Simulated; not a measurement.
# What SiS2 (model cell, started as fluorite) distorts into, part 2 of 3

Wanted: the energy along a soft mode of SiS2 (model cell, started as fluorite) and the structure at the end.

DFT PBEsol, scalar-relativistic, plane waves, PAW.

So far, highest frequency on the path or at a solved wavevector (cm⁻¹): step 2 (phonons on a q mesh) 223. Also lowest frequency on the path (cm⁻¹): step 2 -370.

The structure was built from a prototype and need not be the compound's stable phase.

## (5) Energy along the mode, all amplitudes (two of the runs are shown above)

An imaginary frequency means negative curvature, so the energy should fall and then rise again as anharmonic terms take over.

This step gave:

```
depth at the lowest point sampled  : 331.4 meV/atom
largest atomic shift at that point : 0.45 Å
```

Energy from the parent against largest atomic shift:

```csv
largest atomic shift (Å),energy from the parent (meV/atom)
0.000,0
0.040,-7.68
0.080,-32.0
0.140,-87.7
0.220,-174
0.320,-268
0.450,-331
0.600,-312
```

Displacement at unit largest shift by atom:

```csv
atom,x (Å),y (Å),z (Å),size
Si1,0.00,0.00,0.00,0.00
Si2,0.00,0.00,0.00,0.00
S3,1.00,0.00,0.00,1.00
S4,-1.00,0.00,0.00,1.00
S5,1.00,0.00,0.00,1.00
S6,-1.00,0.00,0.00,1.00
```

The lowest of the steps tried is at 0.45 Å, 331 meV/atom below the parent; the bottom of the well need not coincide with a step.

## (6) Relaxing from the distorted cell

Starting from the lowest point found, all atoms and the cell are let go, so that strain and other modes of the same symmetry can join in.

Input file input.yaml:

```yaml
crystal:
  lattice:
    - [0.0, -2.9201004363, -2.9201004363]
    - [0.0, 2.9201004363, -2.9201004363]
    - [5.8402008726, 0.0, 0.0]
  atoms:
    - { symbol: Si, position: [0.5, 0.5, 0.5] }
    - { symbol: Si, position: [0.0, 0.0, 0.0] }
    - { symbol: S, position: [0.0, 0.5, 0.8270521442] }
    - { symbol: S, position: [0.5, 0.0, 0.1729478558] }
    - { symbol: S, position: [0.0, 0.5, 0.3270521442] }
    - { symbol: S, position: [0.5, 0.0, 0.6729478558] }
kpoints:
  mp_grid: { grid: [8, 8, 6] }
hamiltonian:
  xc: pbesol
scf:
  occupations: { method: methfessel_paxton, width: 0.15 }
output:
  forces: true
  stress: true
  eigenvalues: true
relax:
  adjacent_minimum: "off"
  f_tol: 0.002
  max_steps: 120
  cell: { stress_tol: 0.03 }
```

Run with:

```bash
$ dft run input.yaml --threads 4 --pin off --max-ram 7168MiB --backend cpu --events-out ev --progress --plain --runs-dir out
```

Numbers of over 12 decimals in the logs are rounded to 6 here.

Log:

```text
[...]
Crystal: 6 atoms, lattice volume = 99.599 Å³
Basis set: ecut = 420 eV, 1923 PW (Γ), exchange–correlation on 60×60×80 points (8 copies of the dense FFT grid, shifted against one another)
Bands: 22, of which v1, the nominal top of the filled ones, is band 16 counted from 1 (15 counted from 0)
Symmetry: 16 space group operations
[...]
k-points: 60 of 384
[...]
SCF iter   1: F=—  HF=-4782.858112 eV  |F-HF|=—  |Δ(HF+E_count)|=         —  Δρ=6.20e-3  dr2=4.25e-2  ethr=1.77e-3  ⟨swp⟩=6.8  Hψ=7349  notcnv=0
[...]
SCF iter   7: F=-4782.847277 eV  HF=-4782.847277 eV  |F-HF|=3.68e-9  |Δ(HF+E_count)|=   1.27e-7  S|Δr|=    0.00e0  Δρ=1.73e-6  dr2=2.39e-9  ethr=3.13e-10  ⟨swp⟩=7.8  Hψ=5557  notcnv=0
SCF 1 converged in 7 iterations: F = -4782.847277 eV  dr2 = 2.39e-9
[...]
relax step   1: F+E_penalty+E_count = -4782.84727724 eV  Δ(F+E_penalty+E_count) = +0.000e0 eV  max|allowed force component| = 3.096e-1 eV/Å  Δτ_max = 0.0000 Å  P = -0.171 GPa  Ω = 99.599 Å³  (7 SCF iters, dr2 threshold 1.00e-7 eV, accepted)
Crystal: 6 atoms, lattice volume = 101.181 Å³
Basis set: ecut = 420 eV, 1981 PW (Γ), exchange–correlation on 60×60×80 points (8 copies of the dense FFT grid, shifted against one another)
[...]
SCF iter   5: F=-4783.302623 eV  HF=-4783.302623 eV  |F-HF|=6.17e-8  |Δ(HF+E_count)|=   1.09e-6  S|Δr|=    0.00e0  Δρ=1.38e-5  dr2=2.03e-7  ethr=1.87e-9  ⟨swp⟩=4.2  Hψ=6666  notcnv=0
SCF 2 converged in 5 iterations: F = -4783.302623 eV  dr2 = 2.03e-7
[...]
relax step   2: F+E_penalty+E_count = -4783.30262274 eV  Δ(F+E_penalty+E_count) = -4.553e-1 eV  max|allowed force component| = 4.991e-3 eV/Å  Δτ_max = 0.0227 Å  P = -1.071 GPa  Ω = 101.181 Å³  energy of the carried Pulay correction = -1.346e-4 eV  (5 SCF iters, dr2 threshold 6.00e-7 eV, accepted)
Crystal: 6 atoms, lattice volume = 101.231 Å³
Basis set: ecut = 420 eV, 1997 PW (Γ), exchange–correlation on 60×60×80 points (8 copies of the dense FFT grid, shifted against one another)
[...]
SCF iter   6: F=-4783.692398 eV  HF=-4783.692398 eV  |F-HF|=1.20e-8  |Δ(HF+E_count)|=   7.83e-7  S|Δr|=    0.00e0  Δρ=4.22e-6  dr2=1.92e-8  ethr=1.87e-9  ⟨swp⟩=5.2  Hψ=5826  notcnv=0
SCF 3 converged in 6 iterations: F = -4783.692398 eV  dr2 = 1.92e-8
[...]
relax step   3: F+E_penalty+E_count = -4783.69239773 eV  Δ(F+E_penalty+E_count) = -3.898e-1 eV  max|allowed force component| = 2.475e-1 eV/Å  Δτ_max = 0.0090 Å  P = -0.789 GPa  Ω = 101.231 Å³  energy of the carried Pulay correction = -1.388e-4 eV  (6 SCF iters, dr2 threshold 6.00e-7 eV, accepted)
[... from here on, the SCF cycles and remarks between the steps are left out ...]
relax step   4: F+E_penalty+E_count = -4783.92124348 eV  Δ(F+E_penalty+E_count) = -2.288e-1 eV  max|allowed force component| = 1.338e-1 eV/Å  Δτ_max = 0.0291 Å  P = -0.066 GPa  Ω = 102.015 Å³  energy of the carried Pulay correction = -2.047e-4 eV  (6 SCF iters, dr2 threshold 6.00e-7 eV, accepted)
relax step   5: F+E_penalty+E_count = -4784.09350483 eV  Δ(F+E_penalty+E_count) = -1.723e-1 eV  max|allowed force component| = 6.344e-3 eV/Å  Δτ_max = 0.0288 Å  P = +0.922 GPa  Ω = 102.702 Å³  energy of the carried Pulay correction = -2.620e-4 eV  (6 SCF iters, dr2 threshold 6.00e-7 eV, accepted)
relax step   6: F+E_penalty+E_count = -4784.25772563 eV  Δ(F+E_penalty+E_count) = -1.642e-1 eV  max|allowed force component| = 2.649e-4 eV/Å  Δτ_max = 0.0172 Å  P = +1.112 GPa  Ω = 103.774 Å³  energy of the carried Pulay correction = -3.507e-4 eV  (5 SCF iters, dr2 threshold 6.00e-7 eV, accepted)
relax step   7: F+E_penalty+E_count = -4784.42626218 eV  Δ(F+E_penalty+E_count) = -1.685e-1 eV  max|allowed force component| = 4.064e-2 eV/Å  Δτ_max = 0.0180 Å  P = +1.345 GPa  Ω = 104.761 Å³  energy of the carried Pulay correction = -4.316e-4 eV  (5 SCF iters, dr2 threshold 6.00e-7 eV, accepted)
relax step   8: F+E_penalty+E_count = -4784.60013537 eV  Δ(F+E_penalty+E_count) = -1.739e-1 eV  max|allowed force component| = 6.382e-2 eV/Å  Δτ_max = 0.0159 Å  P = +1.582 GPa  Ω = 105.563 Å³  energy of the carried Pulay correction = -4.966e-4 eV  (5 SCF iters, dr2 threshold 6.00e-7 eV, accepted)
relax step   9: F+E_penalty+E_count = -4784.77450118 eV  Δ(F+E_penalty+E_count) = -1.744e-1 eV  max|allowed force component| = 7.822e-2 eV/Å  Δτ_max = 0.0151 Å  P = +1.755 GPa  Ω = 106.287 Å³  energy of the carried Pulay correction = -5.550e-4 eV  (5 SCF iters, dr2 threshold 6.00e-7 eV, accepted)
relax step  10: F+E_penalty+E_count = -4784.93951760 eV  Δ(F+E_penalty+E_count) = -1.650e-1 eV  max|allowed force component| = 1.798e-1 eV/Å  Δτ_max = 0.0021 Å  P = +1.006 GPa  Ω = 107.027 Å³  energy of the carried Pulay correction = -6.141e-4 eV  (5 SCF iters, dr2 threshold 6.00e-7 eV, accepted)
relax step  11: F+E_penalty+E_count = -4785.06561642 eV  Δ(F+E_penalty+E_count) = -1.261e-1 eV  max|allowed force component| = 4.043e-1 eV/Å  Δτ_max = 0.0415 Å  P = +2.558 GPa  Ω = 107.880 Å³  energy of the carried Pulay correction = -6.819e-4 eV  (5 SCF iters, dr2 threshold 6.00e-7 eV, accepted)
relax step  12: F+E_penalty+E_count = -4785.19092670 eV  Δ(F+E_penalty+E_count) = -1.253e-1 eV  max|allowed force component| = 3.157e-1 eV/Å  Δτ_max = 0.0193 Å  P = +0.663 GPa  Ω = 107.849 Å³  energy of the carried Pulay correction = -6.794e-4 eV  (5 SCF iters, dr2 threshold 6.00e-7 eV, accepted)
relax step  13: F+E_penalty+E_count = -4785.27042997 eV  Δ(F+E_penalty+E_count) = -7.950e-2 eV  max|allowed force component| = 5.849e-2 eV/Å  Δτ_max = 0.0312 Å  P = +0.882 GPa  Ω = 109.456 Å³  energy of the carried Pulay correction = -8.055e-4 eV  (5 SCF iters, dr2 threshold 6.00e-7 eV, accepted)
relax step  14: F+E_penalty+E_count = -4785.28626132 eV  Δ(F+E_penalty+E_count) = -1.583e-2 eV  max|allowed force component| = 1.209e-2 eV/Å  Δτ_max = 0.0091 Å  P = -0.157 GPa  Ω = 110.870 Å³  energy of the carried Pulay correction = -9.149e-4 eV  (4 SCF iters, dr2 threshold 6.00e-7 eV, accepted)
relax step  15: F+E_penalty+E_count = -4785.28635639 eV  Δ(F+E_penalty+E_count) = -9.507e-5 eV  max|allowed force component| = 2.469e-3 eV/Å  Δτ_max = 0.0001 Å  P = +0.016 GPa  Ω = 110.671 Å³  energy of the carried Pulay correction = -8.996e-4 eV  (4 SCF iters, dr2 threshold 6.39e-8 eV, accepted)
relax step  16: F+E_penalty+E_count = -4785.28635846 eV  Δ(F+E_penalty+E_count) = -2.072e-6 eV  max|allowed force component| = 5.504e-4 eV/Å  Δτ_max = 0.0002 Å  P = +0.001 GPa  Ω = 110.706 Å³  energy of the carried Pulay correction = -9.023e-4 eV  (5 SCF iters, dr2 threshold 3.81e-10 eV, accepted)
relax step  17: F+E_penalty+E_count = -4785.84946203 eV  Δ(F+E_penalty+E_count) = -5.631e-1 eV  max|allowed force component| = 9.272e-3 eV/Å  Δτ_max = 0.0000 Å  P = +2.304 GPa  Ω = 110.706 Å³  stress off target by 6.81e0 GPa  SCF on the basis re-selected at this cell (its energy is not comparable with the rows above)  (7 SCF iters)
relax step  18: F+E_penalty+E_count = -4785.97653678 eV  Δ(F+E_penalty+E_count) = -1.271e-1 eV  max|allowed force component| = 3.985e-2 eV/Å  Δτ_max = 0.0153 Å  P = +1.633 GPa  Ω = 112.673 Å³  energy of the carried Pulay correction = -1.993e-4 eV  (5 SCF iters, dr2 threshold 6.00e-7 eV, accepted)
relax step  19: F+E_penalty+E_count = -4786.06916786 eV  Δ(F+E_penalty+E_count) = -9.263e-2 eV  max|allowed force component| = 3.810e-3 eV/Å  Δτ_max = 0.0184 Å  P = +1.229 GPa  Ω = 114.932 Å³  energy of the carried Pulay correction = -4.764e-4 eV  (5 SCF iters, dr2 threshold 6.00e-7 eV, accepted)
relax step  20: F+E_penalty+E_count = -4786.13054236 eV  Δ(F+E_penalty+E_count) = -6.137e-2 eV  max|allowed force component| = 4.298e-2 eV/Å  Δτ_max = 0.0156 Å  P = +0.737 GPa  Ω = 117.247 Å³  energy of the carried Pulay correction = -8.266e-4 eV  (5 SCF iters, dr2 threshold 6.00e-7 eV, accepted)
relax step  21: F+E_penalty+E_count = -4786.16650103 eV  Δ(F+E_penalty+E_count) = -3.596e-2 eV  max|allowed force component| = 5.759e-2 eV/Å  Δτ_max = 0.0224 Å  P = +0.440 GPa  Ω = 120.546 Å³  energy of the carried Pulay correction = -1.458e-3 eV  (5 SCF iters, dr2 threshold 6.00e-7 eV, accepted)
relax step  22: F+E_penalty+E_count = -4786.18444222 eV  Δ(F+E_penalty+E_count) = -1.794e-2 eV  max|allowed force component| = 2.112e-3 eV/Å  Δτ_max = 0.0150 Å  P = +0.129 GPa  Ω = 123.080 Å³  energy of the carried Pulay correction = -1.980e-3 eV  (5 SCF iters, dr2 threshold 6.00e-7 eV, accepted)
relax step  23: F+E_penalty+E_count = -4786.18740109 eV  Δ(F+E_penalty+E_count) = -2.959e-3 eV  max|allowed force component| = 4.429e-4 eV/Å  Δτ_max = 0.0089 Å  P = +0.040 GPa  Ω = 124.545 Å³  energy of the carried Pulay correction = -2.273e-3 eV  (5 SCF iters, dr2 threshold 5.86e-7 eV, accepted)
relax step  24: F+E_penalty+E_count = -4786.18763437 eV  Δ(F+E_penalty+E_count) = -2.333e-4 eV  max|allowed force component| = 1.356e-3 eV/Å  Δτ_max = 0.0037 Å  P = +0.011 GPa  Ω = 125.168 Å³  energy of the carried Pulay correction = -2.396e-3 eV  (5 SCF iters, dr2 threshold 4.88e-8 eV, accepted)
relax step  25: F+E_penalty+E_count = -4786.18762146 eV  Δ(F+E_penalty+E_count) = +1.291e-5 eV  max|allowed force component| = 4.388e-4 eV/Å  Δτ_max = 0.0006 Å  P = -0.001 GPa  Ω = 125.283 Å³  energy of the carried Pulay correction = -2.419e-3 eV  (5 SCF iters, dr2 threshold 2.45e-9 eV, accepted)
relax step  26: F+E_penalty+E_count = -4786.19997434 eV  Δ(F+E_penalty+E_count) = -1.235e-2 eV  max|allowed force component| = 7.505e-4 eV/Å  Δτ_max = 0.0000 Å  P = +0.097 GPa  Ω = 125.283 Å³  stress off target by 2.75e-1 GPa  SCF on the basis re-selected at this cell (its energy is not comparable with the rows above)  (5 SCF iters)
relax step  27: F+E_penalty+E_count = -4786.20169605 eV  Δ(F+E_penalty+E_count) = -1.722e-3 eV  max|allowed force component| = 7.158e-3 eV/Å  Δτ_max = 0.0092 Å  P = +0.045 GPa  Ω = 126.888 Å³  energy of the carried Pulay correction = -1.312e-4 eV  (5 SCF iters, dr2 threshold 1.89e-7 eV, accepted)
relax step  28: F+E_penalty+E_count = -4786.20185053 eV  Δ(F+E_penalty+E_count) = -1.545e-4 eV  max|allowed force component| = 2.417e-3 eV/Å  Δτ_max = 0.0033 Å  P = +0.034 GPa  Ω = 127.459 Å³  energy of the carried Pulay correction = -1.825e-4 eV  (5 SCF iters, dr2 threshold 4.21e-8 eV, accepted)
relax step  29: F+E_penalty+E_count = -4786.20185732 eV  Δ(F+E_penalty+E_count) = -6.788e-6 eV  max|allowed force component| = 7.731e-4 eV/Å  Δτ_max = 0.0006 Å  P = +0.001 GPa  Ω = 127.610 Å³  energy of the carried Pulay correction = -1.964e-4 eV  (4 SCF iters, dr2 threshold 6.48e-9 eV, accepted)
relax step  30: F+E_penalty+E_count = -4786.20185230 eV  Δ(F+E_penalty+E_count) = +5.022e-6 eV  max|allowed force component| = 1.393e-4 eV/Å  Δτ_max = 0.0004 Å  P = -0.001 GPa  Ω = 127.683 Å³  energy of the carried Pulay correction = -2.032e-4 eV  (6 SCF iters, accepted)
Basis set: ecut = 420 eV, 2503 PW (Γ), exchange–correlation on 48×48×160 points (8 copies of the dense FFT grid, shifted against one another)
[...]
SCF iter   5: F=-4786.202086 eV  HF=-4786.202086 eV  |F-HF|=0.00e0  |Δ(HF+E_count)|=  2.73e-12  S|Δr|=    0.00e0  Δρ=9.84e-8  dr2=6.43e-12  ethr=1.00e-12  ⟨swp⟩=6.9  Hψ=6378  notcnv=0
SCF 31 converged in 5 iterations: F = -4786.202086 eV  dr2 = 6.43e-12
relax step  31: F+E_penalty+E_count = -4786.20208561 eV  Δ(F+E_penalty+E_count) = -2.333e-4 eV  max|allowed force component| = 1.643e-4 eV/Å  Δτ_max = 0.0000 Å  P = -0.000 GPa  Ω = 127.683 Å³  stress off target by 3.45e-3 GPa  SCF on the basis re-selected at this cell (its energy is not comparable with the rows above)  (5 SCF iters)
[...]
SCF converged after 5 iterations
[...]
Free energy (F): -4786.202086 eV
[...]
Internal energy: -4786.202086 eV  (E = F + TS)
E sigma→0 (E₀):  -4786.202086 eV
Fermi energy:    5.723795 eV
Step filling:    the computed levels leave a gap of 1.4806 eV = 9.9 smearing widths at the electron count; against every level under it full and every level over it empty, smearing changes F+E_penalty+E_count by +4.24e-11 meV and its σ→0 estimate by -4.90e-10 meV
[...]
--- Forces (eV/Å), atoms counted from 1 ---
  atom   1  Si     0.00000000     0.00000000     0.00000000
  atom   2  Si     0.00000000     0.00000000    -0.00000000
  atom   3  S      0.00016431     0.00000000    -0.00000000
  atom   4  S     -0.00016431    -0.00000000    -0.00000000
  atom   5  S      0.00016431     0.00000000     0.00000000
  atom   6  S     -0.00016431    -0.00000000     0.00000000
  max |Σ_I F_I| component: 1.39e-17 eV/Å
--- Stress (GPa, compression-positive) ---
        0.003449      -0.000000       0.000000
       -0.000000      -0.002134      -0.000000
        0.000000       0.000000      -0.002134
  P = ⅓ Tr σ = -0.0003 GPa (-0.003 kbar)
--- Band table (eV; the first three rows and the last of 60) ---
  k-point 0: bands = [... 12 lower, 4.2821, 4.2821, 4.5228, 4.5228, 6.4457, 6.6513, 7.0173, 7.4740, ... 2 higher]
  k-point 1: bands = [... 12 lower, 4.2904, 4.2904, 4.5141, 4.5141, 6.4540, 6.6336, 7.0745, 7.4627, ... 2 higher]
  k-point 2: bands = [... 12 lower, 4.3093, 4.3093, 4.4944, 4.4944, 6.4829, 6.5879, 7.2043, 7.4207, ... 2 higher]
  k-point 59: bands = [... 12 lower, 1.4863, 1.4863, 2.8938, 2.8938, 7.5517, 7.5517, 7.5683, 7.5683, ... 2 higher]
--- Relaxed structure (28 steps of the walk, 28 accepted, 3 SCFs on fresh bases) ---
  F+E_penalty+E_count = -4786.20208561 eV   max|allowed force component| = 1.643e-4 eV/Å   (the final SCF, on the basis selected at the relaxed cell)
  cell:  # Å, volume = 127.6829 Å³
    - [0, -2.367793, -2.367793]
    - [0, 2.367793, -2.367793]
    - [11.387155, 0, 0.0]
  atoms:
    - { symbol: Si, position: [0.5, 0.5, 0.5] }
    - { symbol: Si, position: [0, 0, 2.660906958160378e-19] }
    - { symbol: S, position: [0.0, 0.5, 0.881136] }
    - { symbol: S, position: [0.5, 0.0, 0.118864] }
    - { symbol: S, position: [0.0, 0.5, 0.381136] }
    - { symbol: S, position: [0.5, 0.0, 0.618864] }
```

Elapsed: 21 s, on 4 threads of AMD EPYC 9R45, shared host; peak memory 0.58 GiB; 79 s of CPU time.

The steps of the relaxation (22 of 31):

```csv
step,energy less that of the first step (eV),largest force component (eV/Å),pressure (GPa),volume (Å³)
1,0.0000,0.3096,-0.17,99.60
2,-0.4553,0.0050,-1.07,101.18
4,-1.0740,0.1338,-0.07,102.01
5,-1.2462,0.0063,0.92,102.70
7,-1.5790,0.0406,1.35,104.76
8,-1.7529,0.0638,1.58,105.56
10,-2.0922,0.1798,1.01,107.03
11,-2.2183,0.4043,2.56,107.88
12,-2.3436,0.3157,0.66,107.85
14,-2.4390,0.0121,-0.16,110.87
15,-2.4391,0.0025,0.02,110.67
17*,-3.0022,0.0093,2.30,110.71
18,-3.1293,0.0399,1.63,112.67
20,-3.2833,0.0430,0.74,117.25
21,-3.3192,0.0576,0.44,120.55
22,-3.3372,0.0021,0.13,123.08
24,-3.3404,0.0014,0.01,125.17
25,-3.3403,0.0004,0.00,125.28
27,-3.3544,0.0072,0.04,126.89
28,-3.3546,0.0024,0.03,127.46
30,-3.3546,0.0001,0.00,127.68
31*,-3.3548,0.0002,0.00,127.68
```

Relaxation steps marked * repeat the geometry before them on a plane-wave basis chosen anew for their cell, so energy and pressure can jump there. Other such steps can lie between the rows shown.

The run keeps the 16 symmetry operations that it works with, so distortions that break them were not tested.

```csv
cell as run,before,after,change
a (Å),4.130,3.349,-18.9 %
b (Å),4.130,3.349,-18.9 %
c (Å),5.840,11.387,+95.0 %
volume (Å³/atom),16.60,21.28,+28.2 %
```

The atoms that moved most (Å, as changes of fractional coordinates times the final cell):

```csv
atom,dx,dy,dz,length
S4,-0.616,0.000,0.000,0.616
S3,0.616,0.000,0.000,0.616
S6,-0.616,0.000,0.000,0.616
S5,0.616,0.000,0.000,0.616
```

Final coordinates:

```xyz
6
Lattice="0.0000 -2.3678 -2.3678 0.0000 2.3678 -2.3678 11.3872 0.0000 0.0000" Properties=species:S:1:pos:R:3 pbc="T T T"
Si    5.6936    0.0000   -2.3678
Si    0.0000    0.0000    0.0000
S    10.0336    1.1839   -1.1839
S     1.3535   -1.1839   -1.1839
S     4.3400    1.1839   -1.1839
S     7.0471   -1.1839   -1.1839
```

Numbers from this step:

- pressure: -2.73e-4 GPa
- volume per atom: 21.28 Å³
- gap on the k-mesh: 1.481 eV

The distorted start has space group P4_2/nmc; the relaxation ends in P4_2/nmc.

## (7) The new phase in its own primitive cell

The relaxed structure is symmetrised, reduced to its primitive cell and relaxed tightly, as its phonons need.

Input file input.yaml:

```yaml
crystal:
  lattice:
    - [3.3485646955, 0.0, 0.0]
    - [0.0, 3.3485646955, 0.0]
    - [0.0, 0.0, 11.3871546265]
  atoms:
    - { symbol: Si, position: [0.5, 0.5, 0.5] }
    - { symbol: Si, position: [0.0, 0.0, 0.0] }
    - { symbol: S, position: [0.0, 0.5, 0.8811355333] }
    - { symbol: S, position: [0.5, 0.0, 0.1188644667] }
    - { symbol: S, position: [0.0, 0.5, 0.3811355333] }
    - { symbol: S, position: [0.5, 0.0, 0.6188644667] }
kpoints:
  mp_grid: { grid: [8, 8, 2] }
hamiltonian:
  xc: pbesol
scf:
  occupations: { method: fixed }
output:
  forces: true
  stress: true
  eigenvalues: true
relax:
  adjacent_minimum: "off"
  f_tol: 0.001
  max_steps: 60
  cell: { stress_tol: 0.01 }
```

Log:

```text
[...]
Crystal: 6 atoms, lattice volume = 127.683 Å³
Basis set: ecut = 420 eV, 2503 PW (Γ), exchange–correlation on 48×48×160 points (8 copies of the dense FFT grid, shifted against one another)
Bands: 22, of which v1, the nominal top of the filled ones, is band 16 counted from 1 (15 counted from 0)
Symmetry: 16 space group operations
[...]
k-points: 30 of 128
[...]
cell:  # Å, volume = 127.6829 Å³
    - [3.3485646955, 0.0, 0.0]
    - [0.0, 3.3485646955, 0.0]
    - [0.0, 0.0, 11.3871546265]
  atoms:
    - { symbol: Si, position: [0.5, 0.5, 0.500000] }
    - { symbol: Si, position: [0.0, 0.0, 0.0] }
    - { symbol: S, position: [0.0, 0.5, 0.881136] }
    - { symbol: S, position: [0.5, 0.0, 0.118864] }
    - { symbol: S, position: [0.0, 0.5, 0.381136] }
    - { symbol: S, position: [0.5, 0.0, 0.618864] }
[key lines of the parts left out:]
SCF converged after 6 iterations
Free energy (F): -4786.202071 eV
Fermi energy:    4.965164 eV
P = ⅓ Tr σ = -0.0004 GPa (-0.004 kbar)
```

Run time: 1.1 s. Hardware: 4 threads; peak memory 0.5 GiB; 4 s of CPU time.

Little changed from the start: no atom moved by 0.005 Å and no cell edge by 0.1 %.

This step gave:

```yaml
pressure: -3.92e-4 GPa
direct_gap_on_mesh: 1.923 eV
```

The largest force component left is 0.21 meV/Å and the pressure is 0.000 GPa, within the tolerances set. The cell now holds 21.28 Å³/atom.

(Part 2 of 3 ends here.)

[Logs are printed without paths, hosts, clocks, repeated set-up lines and the standing remarks that a program may print on its own settings, such as how far it seeks lower states.]

[Hosts, paths, dates, database ids (printed as entryN), source tags and the programs' standing remarks are cut or masked in the printed files.]
